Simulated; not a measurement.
**In2O (built on the sites of a database entry of Al2O): phonon inputs changed**

Which inputs matter for the phonons of In2O (built on the sites of a database entry of Al2O), and which break the run?

Method: DFT PBE+D4, scalar-relativistic, plane waves, PAW.

The structure was built from a prototype and need not be the compound's stable phase.

### Step 1. The structure

The structure is cubic, space group Fm-3m (No. 225). Conventional cell: a = 6.338 Å, b = 6.338 Å, c = 6.338 Å, α = 90.00°, β = 90.00°, γ = 90.00°. Nearest to In lie 4 O at 2.74 Å. O has 8 In at 2.74 Å nearest. Farther neighbours and most contacts between anions are not listed.

### Step 2. Zone-centre response

The cell comes from relaxations at this level that are not shown. The zone centre comes first: it holds the modes that light can see, as far as symmetry allows. No field response is asked, since the mesh shows no gap.

input.yaml

```yaml
crystal:
  lattice:
    - [0.0, 3.1691648939, 3.1691648939]
    - [3.1691648939, 0.0, 3.1691648939]
    - [3.1691648939, 3.1691648939, 0.0]
  atoms:
    - { symbol: In, position: [0.25, 0.25, 0.25] }
    - { symbol: In, position: [0.75, 0.75, 0.75] }
    - { symbol: O, position: [0.0, 0.0, 0.0] }
kpoints:
  mp_grid: { grid: [12, 12, 12] }
hamiltonian:
  xc: pbe
  dispersion: d4
scf:
  occupations: { method: methfessel_paxton, width: 0.2 }
output:
  eigenvalues: true
phonons:
  method: dfpt
```

Started as:

```sh
> dft run input.yaml --threads 8 --pin off --max-ram 14336MiB --backend cpu --events-out ev --progress --plain --runs-dir out
```

Numbers of over 12 decimals in the logs are rounded to 6 here.

The program printed:

```text
zone centre: on kpoints.mp_grid the ground state, and the responses unless they are solved on pairs of k-points, stand on 163 of the mesh's 1728 k-points, reduced under 8 symmetry operations, with k and −k counted as one. Each operation leaves every solved displacement unchanged or reverses it
Engine: dft, x86_64-unknown-linux-gnu
Pseudopotentials: kind: paw
Pseudopotential: In, paw, valence charge 13, recommended cutoff 420 eV (normal), In.paw
Pseudopotential: O, paw, valence charge 6, recommended cutoff 420 eV (normal), O.paw
Functional definition: PBE
  parameter kappa = 0.804
  parameter beta = 0.066725
  exchange = pbe_x(kappa = kappa, mu = beta*pi^2/3)
  correlation = pbe_c(beta = beta)
Crystal: 3 atoms, lattice volume = 63.660 Å³
Basis set: ecut = 420 eV, 1243 PW (Γ), exchange–correlation on 60×60×60 points (8 copies of the dense FFT grid, shifted against one another)
Bands: 20, of which v1, the nominal top of the filled ones, is band 16 counted from 1 (15 counted from 0)
Symmetry: 48 space group operations
k-points: 163 of 1728 (irreducible under 8 space group operations, time reversal used)
Non-local potential: In, projectors of the file, l = 0: 2, l = 1: 2, l = 2: 2, l = 3: 2
Non-local potential: O, projectors of the file, l = 0: 2, l = 1: 2, l = 2: 1
PAW form: soft (Blöchl's): semilocal exchange-correlation on the pseudo side does not see the compensation charge
PAW one-centre angular grid: In, 590 points (default); XC on 64 Gauss nodes
PAW one-centre angular grid: O, 110 points (default); XC on 64 Gauss nodes
Initial density: superposition of atomic densities (neutral atoms: chi_scale 0, normalization atom), corrected by the library's trained network
Initial wavefunctions: pseudopotential atomic-orbital guess
Functional: x = pbe(κ = 0.804, μ = 0.219515), c = pbe(β = 0.066725)
SCF iter   1: F=—  HF=-11761.941231 eV  |F-HF|=—  |Δ(HF+E_count)|=         —  Δρ=1.98e-3  dr2=4.27e-3  ethr=1.77e-3  ⟨swp⟩=5.2  Hψ=14528  notcnv=0
preconditioner: auto → Kerker (q_TF=auto, 2.433 Å⁻¹)  [metal: Δε(μ)=0.026 eV  Ē_g=14.243 eV  σ=0.200 eV  W_gap=0.11  n_scr=14 (ndim 8)  ℏωp=26.3 eV  f_vac=0.007  D(μ)=1.32/eV (n_scr^D=8)]
SCF iter   2: F=—  HF=-11761.939478 eV  |F-HF|=—  |Δ(HF+E_count)|=   1.75e-3  S|Δr|=    0.00e0  Δρ=1.41e-3  dr2=1.69e-3  ethr=1.33e-5  ⟨swp⟩=2.2  Hψ=6388  notcnv=0
SCF iter   3: F=—  HF=-11761.939736 eV  |F-HF|=—  |Δ(HF+E_count)|=   2.58e-4  S|Δr|=    0.00e0  Δρ=5.53e-4  dr2=4.06e-4  ethr=5.29e-6  ⟨swp⟩=1.1  Hψ=3270  notcnv=0
SCF iter   4: F=—  HF=-11761.939773 eV  |F-HF|=—  |Δ(HF+E_count)|=   3.69e-5  S|Δr|=    0.00e0  Δρ=2.98e-4  dr2=1.30e-4  ethr=1.27e-6  ⟨swp⟩=2.1  Hψ=5665  notcnv=0
SCF iter   5: F=—  HF=-11761.939821 eV  |F-HF|=—  |Δ(HF+E_count)|=   4.76e-5  S|Δr|=    0.00e0  Δρ=1.02e-4  dr2=8.82e-6  ethr=4.07e-7  ⟨swp⟩=2.6  Hψ=5735  notcnv=0
SCF iter   6: F=—  HF=-11761.939824 eV  |F-HF|=—  |Δ(HF+E_count)|=   3.29e-6  S|Δr|=    0.00e0  Δρ=2.30e-5  dr2=5.07e-7  ethr=2.75e-8  ⟨swp⟩=3.0  Hψ=5882  notcnv=0
SCF iter   7: F=—  HF=-11761.939825 eV  |F-HF|=—  |Δ(HF+E_count)|=   1.47e-6  S|Δr|=    0.00e0  Δρ=6.61e-6  dr2=2.40e-8  ethr=1.59e-9  ⟨swp⟩=2.0  Hψ=5719  notcnv=0
SCF iter   8: F=—  HF=-11761.939825 eV  |F-HF|=—  |Δ(HF+E_count)|=   5.88e-9  S|Δr|=    0.00e0  Δρ=2.52e-6  dr2=2.18e-9  ethr=7.51e-11  ⟨swp⟩=2.0  Hψ=4465  notcnv=0
SCF iter   9: F=—  HF=-11761.939825 eV  |F-HF|=—  |Δ(HF+E_count)|=  8.73e-10  S|Δr|=    0.00e0  Δρ=2.34e-7  dr2=2.19e-11  ethr=6.80e-12  ⟨swp⟩=2.0  Hψ=5288  notcnv=0
SCF iter  10: F=-11761.939825 eV  HF=-11761.939825 eV  |F-HF|=3.64e-12  |Δ(HF+E_count)|=  7.28e-12  S|Δr|=    0.00e0  Δρ=2.66e-8  dr2=3.15e-13  ethr=1.00e-12  ⟨swp⟩=5.8  Hψ=13823  notcnv=0
SCF 1 converged in 10 iterations: F = -11761.939825 eV  dr2 = 3.15e-13
  greatest PAW one-centre occupation: 0.983 electrons in one spin orbital (limit 2), on the In atom at site 1 (counted from 0), in its partial waves of l = 2
DFPT response loops at Γ: preconditioner auto → Kerker (q_TF=auto, 2.433 Å⁻¹) (partly filled bands, converged f_vac=0.016); β = 1.00, the filter's whole step (`scf.mixing.beta` (0.50) is not read by the response loops under this deck's `scf.mixing.preconditioner`; to damp them name `kerker` or `kerker_dos`, under which they read `scf.mixing.beta`, and type it under 1.00, their step now; both keys bind the ground state too); Broyden in place of MSR1
SCF converged after 10 iterations
Stability not checked: this state was not tested for a lower state beside it, because cold or Methfessel-Paxton smearing, or corrected tetrahedra, fill the levels in a way that the test cannot read (fill_not_monotonic; see scf.lower_state_search)
Free energy (F): -11761.939825 eV
Harris-Foulkes:  -11761.939825 eV  (|F-HF|=3.64e-12)
Internal energy: -11761.942175 eV  (E = F + TS)
E sigma→0 (E₀):  -11761.940413 eV
Entropy (-TS):   0.002350 eV (0.783 meV/atom)
Fermi energy:    8.731511 eV
--- Per-component energies (eV) ---
  E_band       = -72.717214
  E_kinetic    = 652.555808
  E_local      = -2574.683498  (includes V_loc(G=0)·N_el)
  E_nonlocal   = 780.398301
  E_hartree    = 995.183133
  E_xc         = -505.744301
  E_vxc        = -293.642357  (∫ρ·V_xc dr)
  E_paw        = -8458.420508  (= ΣΔE_a)
  E_vpaw       = -627.714060  (= ΣTr[D̂ρ^β])
  E_aug_tail   = 0.002338  (compensation charges beyond the density's cutoff)
  E_ewald      = -2650.405780
  E_disp       = -0.827667  (pairwise vdW)
  E_smearing   = 0.002350  (= −TS)
  E_closure    = 0.000000  (closes the sum)
  Σ components = -11761.939825   (vs F -11761.939825, Δ=0.00e0)
--- Band table (eV; the first three rows and the last of 163) ---
  k-point 0: bands = [... 12 lower, 6.2380, 6.2380, 6.2380, 10.5573, 10.6754, 10.6754, 10.6754, 15.5330]
  k-point 1: bands = [... 12 lower, 6.2097, 6.2097, 6.2105, 9.4982, 10.7504, 10.7504, 11.7994, 15.2745]
  k-point 2: bands = [... 12 lower, 6.0433, 6.1365, 6.1365, 8.6939, 10.9478, 10.9478, 12.7020, 14.8039]
  k-point 162: bands = [... 12 lower, 3.3325, 4.7420, 8.3394, 8.3394, 8.8130, 9.2063, 13.5763, 13.5763]
--- Phonons (Γ-DFPT): 2 representative perturbations + reference, on 163 of 1728 k-points (Σ response iterations 6) ---
  k mesh reduced under 8 symmetry operations, with k and −k counted as one. Each operation leaves every solved displacement unchanged or reverses it
  ASR residual: 4.082e-5 → 0.000e0 eV/Å²; symmetrization residual: 2.686e-6 eV/Å²
  pairwise dispersion correction: d4 (s6 = 1.0, s8 = 0.95948085, s9 = 1.0, a1 = 0.38574991, a2_bohr = 4.80688534), with the weights of each atom's references fixed at the reference crystal's, and the forces and stress that the weights' published response gives there kept as a pressure on the atom's counted neighbours (hamiltonian.dispersion)
  ASR residual per site (eV/Å²): 4.08e-5 4.08e-5 1.07e-5
  Γ frequencies (cm⁻¹): -119.13 -119.13 -119.13 0.00 0.00 0.00 103.03 103.03 103.03
  non-analytic LO–TO correction: not included (Born effective charges unavailable; polar crystals: no LO–TO splitting at Γ)
```

Run time: 6.8 s. Hardware: 8 threads of Intel Xeon Platinum 8488C (Sapphire Rapids), shared host; peak memory 1.1 GiB.

The column dr2 measures how far the density is from self-consistency, as an energy; F and HF (Harris–Foulkes) agree once it is small.

This step gave:

```yaml
volume_per_atom: 21.22 Å³
gap_on_the_k_mesh: 0 eV
sum_rule_residual_before_enforcement: 4.08e-5 eV/Å²
point_group: m-3m
highest_optical_mode_at_the_zone_centre_no_lo_to_term: 103.0 cm⁻¹
lowest_optical_zone_centre_mode: -119.1 cm⁻¹
```

Patterns of degenerate modes are one choice out of their space. Modes at Γ, with each element's share of the kinetic energy (negative means imaginary):

```tsv
mode	frequency (cm⁻¹)	symmetry	In %	O %
1	-119.1	T1u	7	93
2	-119.1	T1u	7	93
3	-119.1	T1u	7	93
4	0.0	acoustic	93	7
5	0.0	acoustic	93	7
6	0.0	acoustic	93	7
7	103.0	T2g	100	0
8	103.0	T2g	100	0
9	103.0	T2g	100	0
```

Displacements in mode 3 (-119.1 cm⁻¹), the largest set to 1:
```
In1  0.00  0.00 -0.07
In2  0.00  0.00 -0.07
O3   0.00  0.02  1.00
```

Displacements in mode 8 (103.0 cm⁻¹), the largest set to 1:
```
In1  0.00 -0.02 -1.00
In2  0.00  0.02  1.00
O3   0.00  0.00  0.00
```

Before it was imposed, the acoustic sum rule was missed by 4.1e-5 eV/Å². Small misses are needed for a sound result but don't prove that mesh and cutoff are converged. The lowest optical mode is imaginary, 119.1i cm⁻¹, so the energy falls along it.

### Step 3. Phonons on a q mesh

Stability and thermal properties need the whole zone. Linear response on a 4×4×4 q mesh gives force constants as far as a supercell of that size would.

input.yaml, as its differences from that of step 2:

```diff
@@ -20 +20,8 @@
   method: dfpt
+  qmesh: [4, 4, 4]
+  temperatures: { t_max: 1000, t_step: 50 }
+  qpath:
+    path:
+      - [[0.0, 0.0, 0.0], [0.5, 0.0, 0.5], [0.625, 0.25, 0.625]]
+      - [[0.375, 0.375, 0.75], [0.0, 0.0, 0.0], [0.5, 0.5, 0.5], [0.5, 0.25, 0.75], [0.5, 0.0, 0.5]]
+    npoints: 10
```

The program printed:

```text
Warning: phonons: the dynamical matrix that this run interpolates holds no multipole term above the dipole-dipole one, and a site of this crystal is no centre of inversion, so its interpolated transverse optical and acoustic branches and sound speeds can stay off near Gamma, and the density of states and the thermodynamics with them. What a run solves at a wave vector of phonons.qpoints, Gamma apart, where the deck admits one, is free of this, and under fd what a larger phonons.supercell samples
[...]
Crystal: 3 atoms, lattice volume = 63.660 Å³
Basis set: ecut = 420 eV, 1243 PW (Γ), exchange–correlation on 60×60×60 points (8 copies of the dense FFT grid, shifted against one another)
Bands: 20, of which v1, the nominal top of the filled ones, is band 16 counted from 1 (15 counted from 0)
Symmetry: 48 space group operations
k-points: 72 of 1728
[...]
SCF iter   1: F=—  HF=-11761.941182 eV  |F-HF|=—  |Δ(HF+E_count)|=         —  Δρ=1.98e-3  dr2=4.25e-3  ethr=1.77e-3  ⟨swp⟩=5.2  Hψ=6385  notcnv=0
[...]
SCF iter  10: F=-11761.939825 eV  HF=-11761.939825 eV  |F-HF|=5.46e-12  |Δ(HF+E_count)|=  2.36e-11  S|Δr|=    0.00e0  Δρ=2.67e-8  dr2=3.09e-13  ethr=1.00e-12  ⟨swp⟩=5.8  Hψ=6087  notcnv=0
SCF 1 converged in 10 iterations: F = -11761.939825 eV  dr2 = 3.09e-13
[...]
iter 1 solved again at ethr=9.85e-8 eV; its pass at ethr=3.10e-3 eV (dr2=3.15e-5 eV) is discarded
SCF iter   1: F=—  HF=-11761.939824 eV  |F-HF|=—  |Δ(HF+E_count)|=         —  Δρ=4.54e-7  dr2=6.74e-11  ethr=9.85e-8  ⟨swp⟩=3.1  Hψ=10482  notcnv=0
eigensolver tolerance schedule: the retry pair's looser diagonalisation over-reported the residual by 467744.80 of it (diagonalisation noise at an unbounded share of the residual, at the tolerance the schedule requests for it); recorded, not acted on — ethr = c·dr2/N_el stays at c = 1.0e-1
[...]
SCF iter   2: F=—  HF=-11761.939825 eV  |F-HF|=—  |Δ(HF+E_count)|=   8.78e-7  S|Δr|=    0.00e0  Δρ=8.01e-7  dr2=2.44e-10  ethr=1.00e-12  ⟨swp⟩=3.6  Hψ=3681  notcnv=0
[...]
SCF iter   5: F=-11761.939825 eV  HF=-11761.939825 eV  |F-HF|=5.46e-12  |Δ(HF+E_count)|=  7.28e-12  S|Δr|=    0.00e0  Δρ=4.94e-8  dr2=7.93e-13  ethr=1.00e-12  ⟨swp⟩=2.4  Hψ=3309  notcnv=0
SCF 2 converged in 5 iterations: F = -11761.939825 eV  dr2 = 7.93e-13
phonons: the bands overlap, so this run is a metal and interpolates without the dipole-dipole term. If the crystal is really an insulator or semiconductor, its LO-TO splitting is missing
NSCF: frozen V_eff on 72 k-points
[...]
DFPT response loops at q = (0, 0, 0) (fractional): preconditioner auto → Kerker (q_TF=auto, 2.433 Å⁻¹) (partly filled bands, converged f_vac=0.016); β = 1.00, the filter's whole step (`scf.mixing.beta` (0.50) is not read by the response loops under this deck's `scf.mixing.preconditioner`; to damp them name `kerker` or `kerker_dos`, under which they read `scf.mixing.beta`, and type it under 1.00, their step now; both keys bind the ground state too); Broyden in place of MSR1
[...]
SCF converged after 10 iterations
[...]
Free energy (F): -11761.939825 eV
[...]
Internal energy: -11761.942175 eV  (E = F + TS)
E sigma→0 (E₀):  -11761.940413 eV
Entropy (-TS):   0.002350 eV (0.783 meV/atom)
Fermi energy:    8.731511 eV
[...]
--- Band table (eV; the first three rows and the last of 72) ---
  k-point 0: bands = [... 12 lower, 6.2380, 6.2380, 6.2380, 10.5573, 10.6754, 10.6754, 10.6754, 15.5330]
  k-point 1: bands = [... 12 lower, 6.2097, 6.2097, 6.2105, 9.4982, 10.7504, 10.7504, 11.7994, 15.2745]
  k-point 2: bands = [... 12 lower, 6.0433, 6.1365, 6.1365, 8.6939, 10.9478, 10.9478, 12.7020, 14.8039]
  k-point 71: bands = [... 12 lower, 3.3325, 4.7420, 8.3394, 8.3394, 8.8130, 9.2063, 13.5763, 13.5763]
--- Phonons (Γ-DFPT): 2 representative perturbations + reference (Σ response iterations 6) ---
  ASR residual: 3.987e-5 → 0.000e0 eV/Å²; symmetrization residual: 2.646e-6 eV/Å²
[...]
ASR residual per site (eV/Å²): 3.99e-5 3.99e-5 1.03e-5
  Γ frequencies (cm⁻¹): -119.13 -119.13 -119.13 0.00 0.00 0.00 103.03 103.03 103.03
--- Phonons (arbitrary-q DFPT): 8 irreducible q on the 4×4×4 mesh ---
  q = [0.0000, 0.0000, 0.0000] (star 1, of the zone-centre solve; hermiticity 2.17e-6, symmetrization 2.73e-12): -119.13 -119.13 -119.13 -0.00 0.00 0.00 103.03 103.03 103.03
  q = [0.0000, 0.0000, 0.2500] (star 8, 2 solved perturbations on 936 of 1728 k-point pairs; hermiticity 3.20e-6, symmetrization 5.79e-12): -178.00 -158.01 -158.01 29.24 29.24 45.58 95.09 95.09 99.76
[...]
q = [0.0000, 0.2500, 0.2500] (star 6, 4 solved perturbations in 1608 linear systems a pass and spin channel, the states on 510 of 1728 k-point pairs; hermiticity 2.08e-6, symmetrization 1.70e-12): -207.39 -207.39 -53.01 -33.49 -33.49 59.24 83.85 110.27 110.27
[...]
sum rule: each row above includes the acoustic sum rule's correction from the zone centre's row sums; it moved no ω² by more than (0.42 cm⁻¹)²
  mesh force constants: q→R imaginary residual 9.12e-18; ASR residual 3.987e-5 → 0.000e0 eV/Å²; symmetrization residual 2.665e-15 eV/Å²
  interpolated dispersion: 62 rows × 9 modes
  density of states and harmonic sums: on the 20×20×20 q-mesh, interpolated from the force constants of a 4×4×4 supercell (no non-analytic term)
  largest difference from the sums on the solved wave vectors: F 3.15e-2 eV, S 4.02e-5 and C_V 8.68e-6 eV/K
  zero-point energy: 0.023256 eV/cell   skipped modes (ω ≤ 0): 1129, of them read as no rigid motion or as one in doubt: 1126 (4.399e0 modes/cell left out, lowest -291.84 cm⁻¹)   left out of the sums: 4.89e-1 of the cell's modes: C_V's classical limit lies that fraction below 3 k_B per atom; for a crystal, a wire or a layer, F and S can be off by more, and a phonons.interpolated_qmesh denser along its periods is the remedy for the sampling
```

The job ended after 3.2 min (8 threads; peak memory 5.4 GiB).

Numbers from this step:

```
sum-rule residual before enforcement                    : 3.99e-5 eV/Å²
lowest frequency on the path                            : -291.8 cm⁻¹
highest frequency on the path or at a solved wavevector : 125.2 cm⁻¹
lowest mode on the q mesh (acoustic modes at Γ apart)   : -285.5 cm⁻¹
```

Frequencies (cm⁻¹) solved at each irreducible wavevector; negative means imaginary. Frequencies by wavevector, by row:

```tsv
q in reciprocal lattice units	star	mode 1	mode 2	mode 3	mode 4	mode 5	mode 6	mode 7	mode 8	mode 9
0 0 0	1	-119.1	-119.1	-119.1	0	0	0	103	103	103
0 0 0.25	8	-178	-158	-158	29.2	29.2	45.6	95.1	95.1	99.8
0 0 -0.5	4	-277.3	-200.8	-200.8	64.2	64.2	72.1	72.1	76.2	85
0 0.25 0.25	6	-207.4	-207.4	-53	-33.5	-33.5	59.2	83.8	110.3	110.3
0 0.25 -0.5	24	-280.2	-229.7	-214.7	-30.4	-12.5	23.9	103.1	104.7	111.4
0 0.25 -0.25	12	-274.7	-222	-175.4	-42.5	61.6	70.8	75.5	81.2	115.3
0 -0.5 -0.5	3	-285.5	-285.5	-186.5	-56.6	-43.3	-43.3	115	115	125.2
0.25 -0.5 -0.25	6	-279.7	-279.7	-229.7	-53.8	-45	71.7	71.7	118.2	123
```

Symmetry leaves 8 wavevectors to solve. The lowest mode among them, the acoustic zeros apart, lies at q = (0, -0.5, -0.5) and is imaginary, 285.5i cm⁻¹, so the energy falls along it. Between them the interpolated path dips to 292i cm⁻¹.

[end of part 1 of 2]

[Logs are printed without paths, hosts, clocks, repeated set-up lines and the standing remarks that a program may print on its own settings, such as how far it seeks lower states.]

[Hosts, paths, dates, database ids (printed as entryN), source tags and the programs' standing remarks are cut or masked in the printed files.]
